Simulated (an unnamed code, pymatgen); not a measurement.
## Powder pattern of SbIrO4

Space group I-4m2 (no. 119), a = 4.0046 Å, c = 9.7748 Å.

| site | atom | x | y | z |
| --- | --- | --- | --- | --- |
| 2a | Ir | 0 | 0 | 0 |
| 2c | Sb | 0 | 1/2 | 1/4 |
| 4e | O | 1/2 | 1/2 | 0.2953 |
| 4f | O | 0 | 1/2 | 0.4646 |

The structure is made up (other elements in a known structure type) and was relaxed with DFT (PBEsol) in that symmetry; it need not be stable.

Predict the lines for neutrons of λ = 1.225 Å (absorption by Ir left out), 5° to 55° (lines of intensity 0.1 or more), with isotropic B of 0.43 Å² (Ir), 0.57 Å² (Sb) and 0.71 Å² (O).

| 2θ (°) | d (Å) | I | hkl |
| --- | --- | --- | --- |
| 14.399 | 4.8874 | 5.6 | 002 |
| 19.028 | 3.7057 | 100.0 | 101 |
| 24.984 | 2.8317 | 2.9 | 110 |
| 28.050 | 2.5274 | 1.1 | 103 |
| 28.953 | 2.4502 | 2.6 | 112 |
| 29.031 | 2.4437 | 33.5 | 004 |
| 35.624 | 2.0023 | 85.8 | 200 |
| 38.607 | 1.8528 | 3.2 | 202 |
| 38.668 | 1.8500 | 0.7 | 114 |
| 40.693 | 1.7616 | 44.5 | 211 |
| 40.809 | 1.7568 | 62.9 | 105 |
| 44.168 | 1.6291 | 1.6 | 006 |
| 45.942 | 1.5695 | 0.9 | 213 |
| 46.590 | 1.5488 | 52.8 | 204 |
| 51.266 | 1.4158 | 42.0 | 220 |
| 51.411 | 1.4121 | 12.6 | 116 |
| 53.538 | 1.3599 | 1.8 | 222 |

The strongest lines are 101 at 19.03°, 200 at 35.62° and 105 at 40.81°. Calculated with pymatgen: kinematic powder neutron diffraction, constant wavelength, bound coherent scattering lengths of natural elements, Lorentz factor 1/(sin² θ cos θ), nuclear scattering alone.

Intensity goes as |F|² × multiplicity × Lorentz factor, with F = Σ b exp(−B s²) × Σ exp 2πi(hx + ky + lz) over the elements, s = sin θ/λ (b in fm):

| hkl | s (Å⁻¹) | Ir: b·T × phase sum | Sb: b·T × phase sum | O: b·T × phase sum | abs F | m | L | I |
| --- | --- | --- | --- | --- | --- | --- | --- | --- |
| 101 | 0.135 | 10.52 × (2.00) | 5.51 × (0.00+2.00i) | 5.73 × (1.12+0.88i) | 31.8 | 8 | 37.1 | 100.0 |
| 006 | 0.307 | 10.18 × (2.00) | 5.28 × (-2.00) | 5.43 × (1.47) | 17.8 | 2 | 7.6 | 1.6 |
| 112 | 0.204 | 10.41 × (2.00) | 5.44 × (2.00) | 5.63 × (-6.98) | 7.6 | 8 | 16.5 | 2.6 |

For 101, |F| is 41 % of what all atoms in phase would give; for 112 it is 10 %.

Run times and hardware (SbIrO4), all on 4 threads of Arm Neoverse V1, shared host:

| program | run | level | atoms | k-mesh | cutoff | wall time |
| --- | --- | --- | --- | --- | --- | --- |
| pymatgen | neutron powder pattern | – | – | – | – | 1.3 s |
| unnamed code | cell relaxation | PBEsol | 6 | 10×10×10 | 420 eV | 63 s |

[A formula made up here can match a known compound.]
